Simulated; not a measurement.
# ZrPbSe3 (model cell, started as cubic perovskite with Zr in the octahedra), mode at Γ of 32.8i cm⁻¹, pattern of space group no. 46: energy from the parent against largest atomic shift, fitted and tested on a withheld row

System: ZrPbSe3 (model cell, started as cubic perovskite with Zr in the octahedra), mode at Γ of 32.8i cm⁻¹, pattern of space group no. 46, 2 Pb, 2 Zr and 6 Se in the cell. Cell as run: a = 7.110, b = 7.110, c = 7.110 Å, angles 119.2, 91.6, 119.0°, 10 atoms. From the study “What ZrPbSe3 in Imma, a phase reached by a soft mode distorts into”.

Method: DFT LDA, scalar-relativistic, plane waves, PAW; PAW set soft_1. Settings shared by all rows: cutoff 420 eV, 6×6×6 k-mesh. Each path keeps the symmetry of its pattern, so a lower phase may lie along a pattern not tried. Spin-orbit coupling is left out, which can matter for the heavy elements here. The starting cell was built on a prototype and not taken from a measurement, so the phase need not exist.

Results; the value marked ? is withheld:

```tsv
largest atomic shift (Å)	energy from the parent (meV/atom)
0	0.00
0.04	-0.15
0.08	-0.57
0.14	-1.58
0.22	-3.15
0.32	-4.05
0.45	?
0.6	24.61
```

What energy from the parent should the row at largest atomic shift = 0.45 Å hold? Fit a suitable law to the other rows.

**Law.** Measured from the parent, where it is zero, the energy is expanded in even powers of the amplitude, as for a mode whose two signs are alike. In symbols, E = c2 u² + c4 u⁴ + c6 u⁶, with energy from the parent in meV/atom.

**Fit.** Least squares on 6 rows gives c2 = -89.6358, c4 = 509.564 and c6 = -196.346.

```tsv
largest atomic shift (Å)	computed	fit	computed − fit
0.04	-0.15	-0.142	-0.008
0.08	-0.57	-0.553	-0.017
0.14	-1.58	-1.563	-0.017
0.22	-3.15	-3.167	0.017
0.32	-4.05	-4.046	-0.004
0.6	24.61	24.610	0.000
```

The quadratic term is negative, so the parent is unstable along this mode; the fit's minimum lies at u = 0.305 Å, 4.09 meV/atom down.

**Prediction.** At largest atomic shift = 0.45 Å the law predicts 1.114 meV/atom. The computed value is 0.60 meV/atom, 0.514 below the prediction. The row lies between fitted rows, so this is an interpolation. The miss is 41 times the rms residual of the fit, 0.013.

So the prediction fails: the law follows the fitted rows but not this one.

Wall times in the study that this comes from, which may hold more runs than are used here (LDA, ZrPbSe3, cutoff 420 eV), all on 4 threads of Arm Neoverse V1, shared host:

| run | atoms | k-mesh | q-mesh | runs | wall time |
| --- | --- | --- | --- | --- | --- |
| SCF | 5 | 4×4×4 to 8×8×8 | – | 3 | 1.5 to 6.8 s each |
| cell relaxation | 5 | 6×6×6 to 8×8×8 | – | 3 | 12 to 15 s each |
| DFPT phonons | 5 | 8×8×8 | various | 2 | 2 to 8.8 min each |
| SCF | 10 | 6×6×6 to 8×8×8 | – | 42 | 15 to 54 s each |
| cell relaxation | 10 | 4×4×6 to 8×8×8 | – | 8 | 53 s to 6.2 min each |
| DFPT phonons | 10 | 4×4×6 to 6×6×6 | – | 4 | 6.1 to 41 min each |

[Logs are printed without paths, hosts, clocks, repeated set-up lines and the standing remarks that a program may print on its own settings, such as how far it seeks lower states.]

[Hosts, paths, dates, database ids (printed as entryN), source tags and the programs' standing remarks are cut or masked in the printed files.]
